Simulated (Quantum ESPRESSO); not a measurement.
**How the k mesh moves the magnetism of FeO (Wuestite)**

Wanted: the cheapest choice of the k mesh that holds the magnetic results of FeO (Wuestite).

Main program and level: Quantum ESPRESSO 7.5; LDA; plane waves with GBRV 1.5 LDA potentials, no spin-orbit coupling (settings of the first rung).

The database entry behind the starting cell differs from later determinations by our own check (inexact against later determinations), so it need not match the best structure at ambient conditions.

**1. Starting point**

It takes space group Fm-3m (No. 225, cubic). Conventional cell: a = 4.311 Å, b = 4.311 Å, c = 4.311 Å, α = 90.00°, β = 90.00°, γ = 90.00°. Nearest to Fe lie 6 O at 2.16 Å. Nearest to O lie 6 Fe at 2.16 Å. Farther neighbours and most contacts between anions are not listed.

The cell comes from the Crystallography Open Database.

**2. Rung 1, start ferro +**

The input, pw.in:

```
&CONTROL
  calculation = 'scf'
  prefix = 'pwscf'
  outdir = './tmp'
  pseudo_dir = './pseudo'
  disk_io = 'nowf'
/
&SYSTEM
  ibrav = 0
  celldm(1) = 8
  nat = 2
  ntyp = 2
  ecutwfc = 40
  ecutrho = 280
  nbnd = 20
  occupations = 'smearing'
  smearing = 'mp'
  degauss = 0.01984463
  nspin = 2
  starting_magnetization(1) = 0.25
  starting_magnetization(2) = 0
/
&ELECTRONS
  conv_thr = 4d-09
  electron_maxstep = 150
  mixing_beta = 0.3
/
ATOMIC_SPECIES
Fe     55.8450 fe_lda_v1.5.uspp.F.UPF
O      15.9990 o_lda_v1.2.uspp.F.UPF
CELL_PARAMETERS alat
   0.0000000000000    0.5091394611273    0.5091394611273
   0.5091394611273    0.0000000000000    0.5091394611273
   0.5091394611273    0.5091394611273    0.0000000000000
ATOMIC_POSITIONS crystal
Fe      0.0000000000    0.0000000000    0.0000000000
O       0.5000000000    0.5000000000    0.5000000000
K_POINTS automatic
4 4 4 0 0 0
```

Command:

```console
> OMP_NUM_THREADS=1 mpirun -n 2 pw.x -nk 2 -in pw.in > pw.out
```

What it wrote:

```text
Program PWSCF v.7.5 starts

     Message from routine setup:
     using ibrav=0 with symmetry is DISCOURAGED, use correct ibrav instead

     K-points division:     npool     =       2
     Subspace diagonalization in iterative solution of the eigenvalue problem:

     bravais-lattice index     =            0
     lattice parameter (alat)  =       8.0000  a.u.
     unit-cell volume          =     135.1482 (a.u.)^3
     number of atoms/cell      =            2
     number of atomic types    =            2
     number of electrons       =        22.00
     number of Kohn-Sham states=           20
     kinetic-energy cutoff     =      40.0000  Ry
     charge density cutoff     =     280.0000  Ry
     scf convergence threshold =      4.0E-09
     mixing beta               =       0.3000
     number of iterations used =            8  plain     mixing
     Exchange-correlation= SLA  PZ   NOGX NOGC
                           (   1   1   0   0   0   0   0)

     celldm(1)=   8.000000  celldm(2)=   0.000000  celldm(3)=   0.000000
     celldm(4)=   0.000000  celldm(5)=   0.000000  celldm(6)=   0.000000

     crystal axes: (cart. coord. in units of alat)
               a(1) = (   0.000000   0.509139   0.509139 )
               a(2) = (   0.509139   0.000000   0.509139 )
               a(3) = (   0.509139   0.509139   0.000000 )

     reciprocal axes: (cart. coord. in units 2 pi/alat)
               b(1) = ( -0.982049  0.982049  0.982049 )
               b(2) = (  0.982049 -0.982049  0.982049 )
               b(3) = (  0.982049  0.982049 -0.982049 )

     PseudoPot. # 1 for Fe read from file:
     fe_lda_v1.5.uspp.F.UPF
     Pseudo is Ultrasoft + core correction, Zval = 16.0

     PseudoPot. # 2 for O  read from file:
     o_lda_v1.2.uspp.F.UPF
     Pseudo is Ultrasoft + core correction, Zval =  6.0

     atomic species   valence    mass     pseudopotential
     Fe               16.00    55.84500     Fe( 1.00)
     O                 6.00    15.99900     O ( 1.00)

     Starting magnetic structure
     atomic species   magnetization
     Fe              0.250
     O               0.000

     48 Sym. Ops., with inversion, found

   Cartesian axes

     site n.     atom                  positions (alat units)
         1        Fe     tau(   1) = (   0.0000000   0.0000000   0.0000000  )
         2        O      tau(   2) = (   0.5091395   0.5091395   0.5091395  )

     number of k points=     8  Methfessel-Paxton smearing, width (Ry)=  0.0198
                       cart. coord. in units 2pi/alat
        k(    1) = (   0.0000000   0.0000000   0.0000000), wk =   0.0156250
        k(    2) = (   0.2455123   0.2455123  -0.2455123), wk =   0.1250000
        k(    3) = (  -0.4910246  -0.4910246   0.4910246), wk =   0.0625000
        k(    4) = (   0.4910246   0.0000000   0.0000000), wk =   0.0937500
        k(    5) = (  -0.2455123  -0.7365369   0.7365369), wk =   0.3750000
        k(    6) = (   0.0000000  -0.4910246   0.4910246), wk =   0.1875000
        k(    7) = (  -0.9820492   0.0000000   0.0000000), wk =   0.0468750
        k(    8) = (  -0.9820492   0.4910246   0.0000000), wk =   0.0937500

     Dense  grid:    10777 G-vectors     FFT dimensions: (  32,  32,  32)

     Smooth grid:     4645 G-vectors     FFT dimensions: (  24,  24,  24)

     Check: negative core charge=   -0.000047
     Generating pointlists ...
     new r_m :   0.2100 (alat units)  1.6802 (a.u.) for type    1
     new r_m :   0.2100 (alat units)  1.6802 (a.u.) for type    2

     Initial potential from superposition of free atoms

     starting charge      21.0000, renormalised to      22.0000
     Starting wfcs are   17 randomized atomic wfcs +    3 random wfcs

     Self-consistent Calculation

     iteration #  1     ecut=    40.00 Ry     beta= 0.30
     Davidson diagonalization with overlap
     ethr =  1.00E-02,  avg # of iterations =  4.9

     total energy              =    -282.42255460 Ry
     estimated scf accuracy    <       0.60195222 Ry

     total magnetization       =     4.05 Bohr mag/cell
     absolute magnetization    =     4.05 Bohr mag/cell

     iteration #  2     ecut=    40.00 Ry     beta= 0.30
     Davidson diagonalization with overlap
     ethr =  2.74E-03,  avg # of iterations =  1.9

     total energy              =    -282.53640567 Ry
     estimated scf accuracy    <       0.13060227 Ry

     total magnetization       =     3.49 Bohr mag/cell
     absolute magnetization    =     3.49 Bohr mag/cell

     [... further iterations left out ...]

     iteration #  9     ecut=    40.00 Ry     beta= 0.30
     Davidson diagonalization with overlap
     ethr =  4.94E-09,  avg # of iterations =  2.0

     total energy              =    -282.56236413 Ry
     estimated scf accuracy    <       0.00000024 Ry

     total magnetization       =     4.02 Bohr mag/cell
     absolute magnetization    =     4.03 Bohr mag/cell

     iteration # 10     ecut=    40.00 Ry     beta= 0.30
     Davidson diagonalization with overlap
     ethr =  1.09E-09,  avg # of iterations =  1.8

     Magnetic moment per site  (integrated on atomic sphere of radius R)
     atom   1 (R=0.210)  charge= 13.5443  magn=  3.4419
     atom   2 (R=0.210)  charge=  5.7977  magn=  0.3557

     End of self-consistent calculation

     [... lines left out ...]
     the Fermi energy is    13.9850 ev

!    total energy              =    -282.56236420 Ry
     estimated scf accuracy    <          1.4E-09 Ry
     smearing contrib. (-TS)   =      -0.00023269 Ry
     internal energy E=F+TS    =    -282.56213151 Ry

     The total energy is F=E-TS. E is the sum of the following terms:
     one-electron contribution =    -136.84404528 Ry
     hartree contribution      =      80.39258171 Ry
     xc contribution           =     -36.08311192 Ry
     ewald contribution        =    -190.02755602 Ry

     total magnetization       =     4.02 Bohr mag/cell
     absolute magnetization    =     4.03 Bohr mag/cell

     convergence has been achieved in  10 iterations

=------------------------------------------------------------------------------=
   JOB DONE.
=------------------------------------------------------------------------------=
```

Run time: 4.6 s. Hardware: 2 MPI ranks of Arm Neoverse N1, shared host; peak memory 0.14 GiB.

Spin moment in the atom's sphere by atom:

```
atom  spin moment in the atom's sphere (μB)
 Fe1                                   3.44
  O2                                   0.36
```

This step gave:

- magnetization: 4.024 μB
- final state: ferromagnetic

**3. Rung 1, start antiferro q=(0,1/2,1/2) +-**

The wavevector q is in fractions of the reciprocal vectors of the crystal's primitive cell, as the cells of these inputs are built from it; moments change sign between cells as cos(2π q·R).

The input, pw.in:

```
&CONTROL
  calculation = 'scf'
  prefix = 'pwscf'
  outdir = './tmp'
  pseudo_dir = './pseudo'
  disk_io = 'nowf'
/
&SYSTEM
  ibrav = 0
  celldm(1) = 8
  nat = 4
  ntyp = 3
  ecutwfc = 40
  ecutrho = 280
  nbnd = 31
  occupations = 'smearing'
  smearing = 'mp'
  degauss = 0.01984463
  nspin = 2
  starting_magnetization(1) = 0.25
  starting_magnetization(2) = -0.25
  starting_magnetization(3) = 0
/
&ELECTRONS
  conv_thr = 8d-09
  electron_maxstep = 150
  mixing_beta = 0.3
/
ATOMIC_SPECIES
Fe1    55.8450 fe_lda_v1.5.uspp.F.UPF
Fe2    55.8450 fe_lda_v1.5.uspp.F.UPF
O      15.9990 o_lda_v1.2.uspp.F.UPF
CELL_PARAMETERS alat
   0.0000000000000    0.5091394611273    0.5091394611273
   1.0182789222546    0.0000000000000    1.0182789222546
   1.0182789222546    0.5091394611273    0.5091394611273
ATOMIC_POSITIONS crystal
Fe1     0.0000000000    0.0000000000    0.0000000000
Fe2     0.0000000000    0.5000000000    0.0000000000
O       0.5000000000    0.0000000000    0.5000000000
O       0.5000000000    0.5000000000    0.5000000000
K_POINTS automatic
4 2 4 0 0 0
```

What it wrote:

```text
     [... lines left out ...]
Program PWSCF v.7.5 starts
     [... lines left out ...]
     number of atoms/cell      =            4
     [... lines left out ...]
     number of electrons       =        44.00
     number of Kohn-Sham states=           31
     kinetic-energy cutoff     =      40.0000  Ry
     charge density cutoff     =     280.0000  Ry
     scf convergence threshold =      8.0E-09
     [... lines left out ...]
     16 Sym. Ops., with inversion, found
     [... lines left out ...]
     number of k points=    10  Methfessel-Paxton smearing, width (Ry)=  0.0198
     [... lines left out ...]
     iteration # 13     ecut=    40.00 Ry     beta= 0.30
     [... lines left out ...]
     Magnetic moment per site  (integrated on atomic sphere of radius R)
     atom   1 (R=0.210)  charge= 13.5577  magn=  3.3452
     atom   2 (R=0.210)  charge= 13.5576  magn= -3.3453
     atom   3 (R=0.210)  charge=  5.7953  magn= -0.1216
     atom   4 (R=0.210)  charge=  5.7953  magn=  0.1216
     [... lines left out ...]
     the Fermi energy is    14.1671 ev
!    total energy              =    -565.08675280 Ry
     estimated scf accuracy    <          7.0E-09 Ry
     smearing contrib. (-TS)   =      -0.00296977 Ry
     [... lines left out ...]
     total magnetization       =    -0.00 Bohr mag/cell
     absolute magnetization    =     7.43 Bohr mag/cell
     convergence has been achieved in  13 iterations
```

The job ended after 27 s (2 MPI ranks; peak memory 0.21 GiB).

Spin moment in the atom's sphere by atom:

| atom | spin moment in the atom's sphere (μB) |
| --- | --- |
| Fe1 | 3.35 |
| Fe2 | -3.35 |
| O3 | -0.12 |
| O4 | 0.12 |

Numbers from this step:

* magnetization: 0 μB
* final state: antiferromagnetic

**4. Rung 3, start ferro +**

The input, pw.in:

```
&CONTROL
  calculation = 'scf'
  prefix = 'pwscf'
  outdir = './tmp'
  pseudo_dir = './pseudo'
  disk_io = 'nowf'
/
&SYSTEM
  ibrav = 0
  celldm(1) = 8
  nat = 2
  ntyp = 2
  ecutwfc = 40
  ecutrho = 280
  nbnd = 20
  occupations = 'smearing'
  smearing = 'mp'
  degauss = 0.01984463
  nspin = 2
  starting_magnetization(1) = 0.25
  starting_magnetization(2) = 0
/
&ELECTRONS
  conv_thr = 4d-09
  electron_maxstep = 150
  mixing_beta = 0.3
/
ATOMIC_SPECIES
Fe     55.8450 fe_lda_v1.5.uspp.F.UPF
O      15.9990 o_lda_v1.2.uspp.F.UPF
CELL_PARAMETERS alat
   0.0000000000000    0.5091394611273    0.5091394611273
   0.5091394611273    0.0000000000000    0.5091394611273
   0.5091394611273    0.5091394611273    0.0000000000000
ATOMIC_POSITIONS crystal
Fe      0.0000000000    0.0000000000    0.0000000000
O       0.5000000000    0.5000000000    0.5000000000
K_POINTS automatic
6 6 6 0 0 0
```

What it wrote:

```text
     [... lines left out ...]
Program PWSCF v.7.5 starts
     [... lines left out ...]
     number of atoms/cell      =            2
     [... lines left out ...]
     number of electrons       =        22.00
     number of Kohn-Sham states=           20
     kinetic-energy cutoff     =      40.0000  Ry
     charge density cutoff     =     280.0000  Ry
     scf convergence threshold =      4.0E-09
     [... lines left out ...]
     48 Sym. Ops., with inversion, found
     [... lines left out ...]
     number of k points=    16  Methfessel-Paxton smearing, width (Ry)=  0.0198
     [... lines left out ...]
     iteration # 10     ecut=    40.00 Ry     beta= 0.30
     [... lines left out ...]
     Magnetic moment per site  (integrated on atomic sphere of radius R)
     atom   1 (R=0.210)  charge= 13.5430  magn=  3.4410
     atom   2 (R=0.210)  charge=  5.7993  magn=  0.3408
     [... lines left out ...]
     the Fermi energy is    14.0330 ev
!    total energy              =    -282.56247001 Ry
     estimated scf accuracy    <          6.4E-10 Ry
     smearing contrib. (-TS)   =      -0.00000929 Ry
     [... lines left out ...]
     total magnetization       =     4.01 Bohr mag/cell
     absolute magnetization    =     4.02 Bohr mag/cell
     convergence has been achieved in  10 iterations
```

Run time: 6.8 s. Hardware: 2 MPI ranks; peak memory 0.14 GiB.

This step gave:

- magnetization: 4.014 μB
- final state: ferromagnetic
- largest moment: 3.441 μB

**5. Rung 3, start antiferro q=(0,1/2,1/2) +-**

The input, pw.in:

```
&CONTROL
  calculation = 'scf'
  prefix = 'pwscf'
  outdir = './tmp'
  pseudo_dir = './pseudo'
  disk_io = 'nowf'
/
&SYSTEM
  ibrav = 0
  celldm(1) = 8
  nat = 4
  ntyp = 3
  ecutwfc = 40
  ecutrho = 280
  nbnd = 31
  occupations = 'smearing'
  smearing = 'mp'
  degauss = 0.01984463
  nspin = 2
  starting_magnetization(1) = 0.25
  starting_magnetization(2) = -0.25
  starting_magnetization(3) = 0
/
&ELECTRONS
  conv_thr = 8d-09
  electron_maxstep = 150
  mixing_beta = 0.3
/
ATOMIC_SPECIES
Fe1    55.8450 fe_lda_v1.5.uspp.F.UPF
Fe2    55.8450 fe_lda_v1.5.uspp.F.UPF
O      15.9990 o_lda_v1.2.uspp.F.UPF
CELL_PARAMETERS alat
   0.0000000000000    0.5091394611273    0.5091394611273
   1.0182789222546    0.0000000000000    1.0182789222546
   1.0182789222546    0.5091394611273    0.5091394611273
ATOMIC_POSITIONS crystal
Fe1     0.0000000000    0.0000000000    0.0000000000
Fe2     0.0000000000    0.5000000000    0.0000000000
O       0.5000000000    0.0000000000    0.5000000000
O       0.5000000000    0.5000000000    0.5000000000
K_POINTS automatic
6 3 6 0 0 0
```

What it wrote:

```text
     [... lines left out ...]
Program PWSCF v.7.5 starts
     [... lines left out ...]
     number of atoms/cell      =            4
     [... lines left out ...]
     number of electrons       =        44.00
     number of Kohn-Sham states=           31
     kinetic-energy cutoff     =      40.0000  Ry
     charge density cutoff     =     280.0000  Ry
     scf convergence threshold =      8.0E-09
     [... lines left out ...]
     16 Sym. Ops., with inversion, found
     [... lines left out ...]
     number of k points=    20  Methfessel-Paxton smearing, width (Ry)=  0.0198
     [... lines left out ...]
     iteration # 12     ecut=    40.00 Ry     beta= 0.30
     [... lines left out ...]
     Magnetic moment per site  (integrated on atomic sphere of radius R)
     atom   1 (R=0.210)  charge= 13.5586  magn=  3.3298
     atom   2 (R=0.210)  charge= 13.5586  magn= -3.3299
     atom   3 (R=0.210)  charge=  5.7922  magn= -0.1123
     atom   4 (R=0.210)  charge=  5.7922  magn=  0.1123
     [... lines left out ...]
     the Fermi energy is    14.1659 ev
!    total energy              =    -565.08910976 Ry
     estimated scf accuracy    <          6.7E-09 Ry
     smearing contrib. (-TS)   =      -0.00185491 Ry
     [... lines left out ...]
     total magnetization       =    -0.00 Bohr mag/cell
     absolute magnetization    =     7.38 Bohr mag/cell
     convergence has been achieved in  12 iterations
```

Wall time 43 s (2 MPI ranks); peak memory 0.22 GiB; 86 s of CPU time.

Read from the output:

```
magnetization  : 0 μB
final state    : antiferromagnetic
largest moment : 3.330 μB
```

**6. Rung 4, start ferro +**

The input, pw.in:

```
&CONTROL
  calculation = 'scf'
  prefix = 'pwscf'
  outdir = './tmp'
  pseudo_dir = './pseudo'
  disk_io = 'nowf'
/
&SYSTEM
  ibrav = 0
  celldm(1) = 8
  nat = 2
  ntyp = 2
  ecutwfc = 40
  ecutrho = 280
  nbnd = 20
  occupations = 'smearing'
  smearing = 'mp'
  degauss = 0.01984463
  nspin = 2
  starting_magnetization(1) = 0.25
  starting_magnetization(2) = 0
/
&ELECTRONS
  conv_thr = 4d-09
  electron_maxstep = 150
  mixing_beta = 0.3
/
ATOMIC_SPECIES
Fe     55.8450 fe_lda_v1.5.uspp.F.UPF
O      15.9990 o_lda_v1.2.uspp.F.UPF
CELL_PARAMETERS alat
   0.0000000000000    0.5091394611273    0.5091394611273
   0.5091394611273    0.0000000000000    0.5091394611273
   0.5091394611273    0.5091394611273    0.0000000000000
ATOMIC_POSITIONS crystal
Fe      0.0000000000    0.0000000000    0.0000000000
O       0.5000000000    0.5000000000    0.5000000000
K_POINTS automatic
8 8 8 0 0 0
```

What it wrote:

```text
     [... lines left out ...]
Program PWSCF v.7.5 starts
     [... lines left out ...]
     number of atoms/cell      =            2
     [... lines left out ...]
     number of electrons       =        22.00
     number of Kohn-Sham states=           20
     kinetic-energy cutoff     =      40.0000  Ry
     charge density cutoff     =     280.0000  Ry
     scf convergence threshold =      4.0E-09
     [... lines left out ...]
     48 Sym. Ops., with inversion, found
     [... lines left out ...]
     number of k points=    29  Methfessel-Paxton smearing, width (Ry)=  0.0198
     [... lines left out ...]
     iteration # 10     ecut=    40.00 Ry     beta= 0.30
     [... lines left out ...]
     Magnetic moment per site  (integrated on atomic sphere of radius R)
     atom   1 (R=0.210)  charge= 13.5437  magn=  3.4370
     atom   2 (R=0.210)  charge=  5.7983  magn=  0.3413
     [... lines left out ...]
     the Fermi energy is    14.0380 ev
!    total energy              =    -282.56317154 Ry
     estimated scf accuracy    <          2.6E-10 Ry
     smearing contrib. (-TS)   =       0.00022626 Ry
     [... lines left out ...]
     total magnetization       =     4.01 Bohr mag/cell
     absolute magnetization    =     4.01 Bohr mag/cell
     convergence has been achieved in  10 iterations
```

The job ended after 10 s (2 MPI ranks; peak memory 0.15 GiB).

This step gave:

```
magnetization  : 4.008 μB
final state    : ferromagnetic
largest moment : 3.437 μB
```

**7. Rung 4, start antiferro q=(0,1/2,1/2) +-**

The input, pw.in:

```
&CONTROL
  calculation = 'scf'
  prefix = 'pwscf'
  outdir = './tmp'
  pseudo_dir = './pseudo'
  disk_io = 'nowf'
/
&SYSTEM
  ibrav = 0
  celldm(1) = 8
  nat = 4
  ntyp = 3
  ecutwfc = 40
  ecutrho = 280
  nbnd = 31
  occupations = 'smearing'
  smearing = 'mp'
  degauss = 0.01984463
  nspin = 2
  starting_magnetization(1) = 0.25
  starting_magnetization(2) = -0.25
  starting_magnetization(3) = 0
/
&ELECTRONS
  conv_thr = 8d-09
  electron_maxstep = 150
  mixing_beta = 0.3
/
ATOMIC_SPECIES
Fe1    55.8450 fe_lda_v1.5.uspp.F.UPF
Fe2    55.8450 fe_lda_v1.5.uspp.F.UPF
O      15.9990 o_lda_v1.2.uspp.F.UPF
CELL_PARAMETERS alat
   0.0000000000000    0.5091394611273    0.5091394611273
   1.0182789222546    0.0000000000000    1.0182789222546
   1.0182789222546    0.5091394611273    0.5091394611273
ATOMIC_POSITIONS crystal
Fe1     0.0000000000    0.0000000000    0.0000000000
Fe2     0.0000000000    0.5000000000    0.0000000000
O       0.5000000000    0.0000000000    0.5000000000
O       0.5000000000    0.5000000000    0.5000000000
K_POINTS automatic
8 4 8 0 0 0
```

What it wrote:

```text
     [... lines left out ...]
Program PWSCF v.7.5 starts
     [... lines left out ...]
     number of atoms/cell      =            4
     [... lines left out ...]
     number of electrons       =        44.00
     number of Kohn-Sham states=           31
     kinetic-energy cutoff     =      40.0000  Ry
     charge density cutoff     =     280.0000  Ry
     scf convergence threshold =      8.0E-09
     [... lines left out ...]
     16 Sym. Ops., with inversion, found
     [... lines left out ...]
     number of k points=    39  Methfessel-Paxton smearing, width (Ry)=  0.0198
     [... lines left out ...]
     iteration # 13     ecut=    40.00 Ry     beta= 0.30
     [... lines left out ...]
     Magnetic moment per site  (integrated on atomic sphere of radius R)
     atom   1 (R=0.210)  charge= 13.5579  magn=  3.3332
     atom   2 (R=0.210)  charge= 13.5579  magn= -3.3332
     atom   3 (R=0.210)  charge=  5.7923  magn= -0.1137
     atom   4 (R=0.210)  charge=  5.7923  magn=  0.1137
     [... lines left out ...]
     the Fermi energy is    14.1666 ev
!    total energy              =    -565.08986290 Ry
     estimated scf accuracy    <          1.3E-09 Ry
     smearing contrib. (-TS)   =      -0.00146894 Ry
     [... lines left out ...]
     total magnetization       =    -0.00 Bohr mag/cell
     absolute magnetization    =     7.39 Bohr mag/cell
     convergence has been achieved in  13 iterations
```

Run time: 85 s. Hardware: 2 MPI ranks; peak memory 0.24 GiB; 2.8 min of CPU time.

Numbers from this step:

| Property | Result |
| --- | --- |
| magnetization | 0 μB |
| final state | antiferromagnetic |
| largest moment | 3.333 μB |

(Part 1 of 2 ends here.)

[Logs and program files are shortened in this print: banners, set-up blocks, solver, clock and traceback lines can be left out without a mark of their own.]

[Logs are printed without paths, hosts, clocks, repeated set-up lines and the standing remarks that a program may print on its own settings, such as how far it seeks lower states.]

[Hosts, paths, dates, database ids (printed as entryN), source tags and the programs' standing remarks are cut or masked in the printed files.]

[Where a cell is said to come from a database of computed structures, the database is the Materials Project.]
